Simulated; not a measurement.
# Residual resistivity of an alloy: Cu(111) with 4 layers of random Cu-Pd, 2x2, part 2 of 2

Wanted: resistance against the alloy's length, first Cu(111) with 4 layers of random Cu-Pd, 2x2.

unnamed code; plane-wave DFT, PBE, PAW files; ballistic transport by layer matching (Landauer), zero bias; PAW set soft_1.

So far. Step 3 (With 8 alloy layers): Over the solved energies the transmission per spin lies between 1.95 and 2.02, out of 3.21 channels of the lead on average (up to 3.21).

## Step 4: With 12 alloy layers

In 12 layers a share of 0.25 of the sites is given to Pd at random. A fresh draw is used; the growth of the resistance with length is what counts.

System of this step: Cu(111) with 12 layers of random Cu-Pd, 2x2. The cell holds 72 atoms: 60 Cu and 12 Pd. Cell: a = 5.112 Å, b = 5.112 Å, c = 37.568 Å, α = 90.0°, β = 90.0°, γ = 120.0°. It derives from Cu. Regions: lead, 24 atoms (24 Cu); scattering region, 48 atoms (36 Cu and 12 Pd). The structure is stacked along c, and the current runs across the ab planes.

The input, input.yaml:

```yaml
crystal:
  lattice:
    - [5.1123254594, 0.0, 0.0]
    - [-2.5561627297, 4.4274037203, 0.0]
    - [0.0, 0.0, 37.567766324]
  atoms:
    - { symbol: Cu, position: [0.0, 0.0, 0.0277777778] }
    - { symbol: Cu, position: [0.0, 0.5, 0.0277777778] }
    - { symbol: Cu, position: [0.5, 0.0, 0.0277777778] }
    - { symbol: Cu, position: [0.5, 0.5, 0.0277777778] }
    - { symbol: Cu, position: [0.1666666667, 0.3333333333, 0.0833333333] }
    - { symbol: Cu, position: [0.1666666667, 0.8333333333, 0.0833333333] }
    - { symbol: Cu, position: [0.6666666667, 0.3333333333, 0.0833333333] }
    - { symbol: Cu, position: [0.6666666667, 0.8333333333, 0.0833333333] }
    - { symbol: Cu, position: [0.3333333333, 0.1666666667, 0.1388888889] }
    - { symbol: Cu, position: [0.3333333333, 0.6666666667, 0.1388888889] }
    - { symbol: Cu, position: [0.8333333333, 0.1666666667, 0.1388888889] }
    - { symbol: Cu, position: [0.8333333333, 0.6666666667, 0.1388888889] }
    - { symbol: Cu, position: [0.0, 0.0, 0.1944444444] }
    - { symbol: Cu, position: [0.0, 0.5, 0.1944444444] }
    - { symbol: Pd, position: [0.5, 0.0, 0.1944444444] }
    - { symbol: Pd, position: [0.5, 0.5, 0.1944444444] }
    - { symbol: Cu, position: [0.1666666667, 0.3333333333, 0.25] }
    - { symbol: Cu, position: [0.1666666667, 0.8333333333, 0.25] }
    - { symbol: Cu, position: [0.6666666667, 0.3333333333, 0.25] }
    - { symbol: Cu, position: [0.6666666667, 0.8333333333, 0.25] }
    - { symbol: Pd, position: [0.3333333333, 0.1666666667, 0.3055555556] }
    - { symbol: Pd, position: [0.3333333333, 0.6666666667, 0.3055555556] }
    - { symbol: Cu, position: [0.8333333333, 0.1666666667, 0.3055555556] }
    - { symbol: Cu, position: [0.8333333333, 0.6666666667, 0.3055555556] }
    - { symbol: Cu, position: [0.0, 0.0, 0.3611111111] }
    - { symbol: Cu, position: [0.0, 0.5, 0.3611111111] }
    - { symbol: Pd, position: [0.5, 0.0, 0.3611111111] }
    - { symbol: Cu, position: [0.5, 0.5, 0.3611111111] }
    - { symbol: Cu, position: [0.1666666667, 0.3333333333, 0.4166666667] }
    - { symbol: Cu, position: [0.1666666667, 0.8333333333, 0.4166666667] }
    - { symbol: Cu, position: [0.6666666667, 0.3333333333, 0.4166666667] }
    - { symbol: Cu, position: [0.6666666667, 0.8333333333, 0.4166666667] }
    - { symbol: Cu, position: [0.3333333333, 0.1666666667, 0.4722222222] }
    - { symbol: Cu, position: [0.3333333333, 0.6666666667, 0.4722222222] }
    - { symbol: Cu, position: [0.8333333333, 0.1666666667, 0.4722222222] }
    - { symbol: Cu, position: [0.8333333333, 0.6666666667, 0.4722222222] }
    - { symbol: Cu, position: [0.0, 0.0, 0.5277777778] }
    - { symbol: Cu, position: [0.0, 0.5, 0.5277777778] }
    - { symbol: Pd, position: [0.5, 0.0, 0.5277777778] }
    - { symbol: Cu, position: [0.5, 0.5, 0.5277777778] }
    - { symbol: Pd, position: [0.1666666667, 0.3333333333, 0.5833333333] }
    - { symbol: Cu, position: [0.1666666667, 0.8333333333, 0.5833333333] }
    - { symbol: Cu, position: [0.6666666667, 0.3333333333, 0.5833333333] }
    - { symbol: Cu, position: [0.6666666667, 0.8333333333, 0.5833333333] }
    - { symbol: Cu, position: [0.3333333333, 0.1666666667, 0.6388888889] }
    - { symbol: Pd, position: [0.3333333333, 0.6666666667, 0.6388888889] }
    - { symbol: Pd, position: [0.8333333333, 0.1666666667, 0.6388888889] }
    - { symbol: Cu, position: [0.8333333333, 0.6666666667, 0.6388888889] }
    - { symbol: Cu, position: [0.0, 0.0, 0.6944444444] }
    - { symbol: Cu, position: [0.0, 0.5, 0.6944444444] }
    - { symbol: Cu, position: [0.5, 0.0, 0.6944444444] }
    - { symbol: Cu, position: [0.5, 0.5, 0.6944444444] }
    - { symbol: Cu, position: [0.1666666667, 0.3333333333, 0.75] }
    - { symbol: Cu, position: [0.1666666667, 0.8333333333, 0.75] }
    - { symbol: Pd, position: [0.6666666667, 0.3333333333, 0.75] }
    - { symbol: Cu, position: [0.6666666667, 0.8333333333, 0.75] }
    - { symbol: Cu, position: [0.3333333333, 0.1666666667, 0.8055555556] }
    - { symbol: Pd, position: [0.3333333333, 0.6666666667, 0.8055555556] }
    - { symbol: Pd, position: [0.8333333333, 0.1666666667, 0.8055555556] }
    - { symbol: Cu, position: [0.8333333333, 0.6666666667, 0.8055555556] }
    - { symbol: Cu, position: [0.0, 0.0, 0.8611111111] }
    - { symbol: Cu, position: [0.0, 0.5, 0.8611111111] }
    - { symbol: Cu, position: [0.5, 0.0, 0.8611111111] }
    - { symbol: Cu, position: [0.5, 0.5, 0.8611111111] }
    - { symbol: Cu, position: [0.1666666667, 0.3333333333, 0.9166666667] }
    - { symbol: Cu, position: [0.1666666667, 0.8333333333, 0.9166666667] }
    - { symbol: Cu, position: [0.6666666667, 0.3333333333, 0.9166666667] }
    - { symbol: Cu, position: [0.6666666667, 0.8333333333, 0.9166666667] }
    - { symbol: Cu, position: [0.3333333333, 0.1666666667, 0.9722222222] }
    - { symbol: Cu, position: [0.3333333333, 0.6666666667, 0.9722222222] }
    - { symbol: Cu, position: [0.8333333333, 0.1666666667, 0.9722222222] }
    - { symbol: Cu, position: [0.8333333333, 0.6666666667, 0.9722222222] }
kpoints:
  mp_grid: { grid: [5, 5, 1] }
hamiltonian:
  xc: pbe
  pseudopotentials: { kind: paw, paw: { folder: soft_1 } }
scf:
  occupations: { method: fermi_dirac, width: 0.1 }
output:
  transmission:
    leads: [[0, 4]]
    kmesh: [10, 10]
    e_range: [-0.05, 0.05]
    de: 0.05
  write_potential: true
  write_density: true
  volumetric_format: npy
```

The run is started by

```
$ dft run input.yaml --threads 4 --pin off --max-ram 15360MiB --backend cpu --events-out ev --progress --plain --runs-dir out
```

Numbers of over 12 decimals in the logs are rounded to 6 here.

The program printed:

```text
[...]
Crystal: 72 atoms, lattice volume = 850.321 Å³
Basis set: ecut = 420 eV, 16727 PW (Γ)
Bands: 814, of which v1, the nominal top of the filled ones, is band 678 counted from 1 (677 counted from 0)
Symmetry: 1 space group operations
[...]
k-points: 13 of 25 (time reversal used)
[...]
SCF iter   1: F=—  HF=-481306.121809 eV  |F-HF|=—  |Δ(HF+E_count)|=         —  Δρ=2.69e-1  dr2=2.19e3  ethr=3.10e-3  ⟨swp⟩=4.0  Hψ=31195  notcnv=0  defer=135
[...]
SCF iter  18: F=-481186.550772 eV  HF=-481186.550772 eV  |F-HF|=1.01e-7  |Δ(HF+E_count)|=   1.98e-9  Δρ=1.56e-6  dr2=8.98e-8  ethr=7.37e-12  ⟨swp⟩=7.5  Hψ=40292  notcnv=0
SCF 1 converged in 18 iterations: F = -481186.550772 eV  dr2 = 8.98e-8
[...]
transmission: 298 of 2964 steps passed
transmission: 596 of 2964 steps passed
[...]
transmission: 2964 of 2964 steps passed
SCF converged after 18 iterations
Free energy (F): -481186.550772 eV
[...]
Internal energy: -481185.704659 eV  (E = F + TS)
E sigma→0 (E₀):  -481186.127716 eV
Entropy (-TS):   -0.846112 eV (-11.752 meV/atom)
Fermi energy:    17.929557 eV
[...]
--- Band table (eV; the first three rows and the last of 13) ---
  k-point 0: bands = [... 674 lower, 17.7604, 18.2514, 18.2770, 18.2944, 18.3316, 18.3333, 18.3450, 18.7061, ... 132 higher]
  k-point 1: bands = [... 674 lower, 17.8346, 17.9149, 17.9316, 17.9504, 17.9644, 18.0178, 18.1430, 18.1933, ... 132 higher]
  k-point 2: bands = [... 674 lower, 17.8607, 17.9441, 17.9518, 17.9775, 18.1073, 18.2206, 18.3008, 18.3630, ... 132 higher]
  k-point 12: bands = [... 674 lower, 17.4859, 17.5716, 17.6117, 17.6227, 17.6755, 17.9511, 17.9605, 18.0561, ... 132 higher]
--- Transmission ---
  basis      : 199 plane waves across, 57 finite elements along
  points     : 52, standing for a mesh of 10 x 10
[...]
channels       : 3.210000e0 a spin
[...]
junction   : crystal 0 to crystal 0, 0.70 to 36.18 Å
    transmission   : 1.762851e0 a spin
[...]
```

Elapsed: 38 min, on 4 threads of Arm Neoverse V1, shared host; peak memory 7.3 GiB; 2.4 h of CPU time.

Numbers from this step:

| Item | Value |
| --- | --- |
| free energy | -481186.5508 eV |
| energy at zero smearing | -481186.1277 eV |
| Fermi energy | 17.93 eV |
| transmission per spin nearest the Fermi level | 1.763 |
| step of the lead's potential | 15.7 meV |

Per spin. The transmission, zone mean by energy, zero at the Fermi level:

```csv
energy (eV),"transmission, zone mean"
-0.0500,1.77
0.0000,1.76
0.0500,1.74
```

Over the solved energies the transmission per spin lies between 1.74 and 1.77, out of 3.21 channels of the lead on average (up to 3.21).

## Step 5: Resistance against length

This step: plane-wave DFT, PBE, PAW files; ballistic transport by layer matching (Landauer), zero bias; residual resistivity from the slope of the area resistance, atoms on the host's lattice; PAW set soft_1.

Numbers from this step:

```
resistivity           : 24.71 µΩ cm
intercept             : 0.1342 fΩ m²
scatter about the fit : 0.003761 fΩ m²
```

Resistance, by row:

```csv
run,length (Å),T,channels N,RA (fΩ m²)
n4,8.348,2.341,3.21,0.3378
n8,16.7,1.998,3.21,0.5521
n12,25.05,1.759,3.21,0.7504
```

The area resistance by length of the alloy:

```csv
length of the alloy (Å),area resistance (fΩ m²)
8.35,0.338
16.70,0.552
25.05,0.750
```

The area resistance goes from 0.34 to 0.75 fΩ m² between 8.3 and 25.0 Å, a slope of 25 µΩ cm.

By hand from the end points: (0.7504 − 0.3378) fΩ m² / (25.05 − 8.35) Å = 25 µΩ cm, since 1 fΩ m² per Å is 1000 µΩ cm.

## Step 6: Summary of results

| Quantity | Value |
| --- | --- |
| resistivity from the slope | 24.7 µΩ cm |
| area resistance over 8.35 Å | 0.338 fΩ m² |
| area resistance over 16.7 Å | 0.552 fΩ m² |
| area resistance over 25.0 Å | 0.750 fΩ m² |

What this shows: The slope gives 25 µΩ cm. The points scatter by 0.0038 fΩ m² about the line, with one random draw a length in a 2x2 cell, so the slope is a rough value. Read with a model of isotropic scattering on a spherical Fermi surface and the lead's 1.1×10¹⁵ S/m², this slope means a mean free path near 29 Å; over these lengths the model's slope is 1.05 times its bulk resistivity, which would be 24 µΩ cm. The atoms sit on the host's lattice, so scattering by size misfit is left out.

[Logs are printed without paths, hosts, clocks, repeated set-up lines and the standing remarks that a program may print on its own settings, such as how far it seeks lower states.]

[Hosts, paths, dates, database ids (printed as entryN), source tags and the programs' standing remarks are cut or masked in the printed files.]
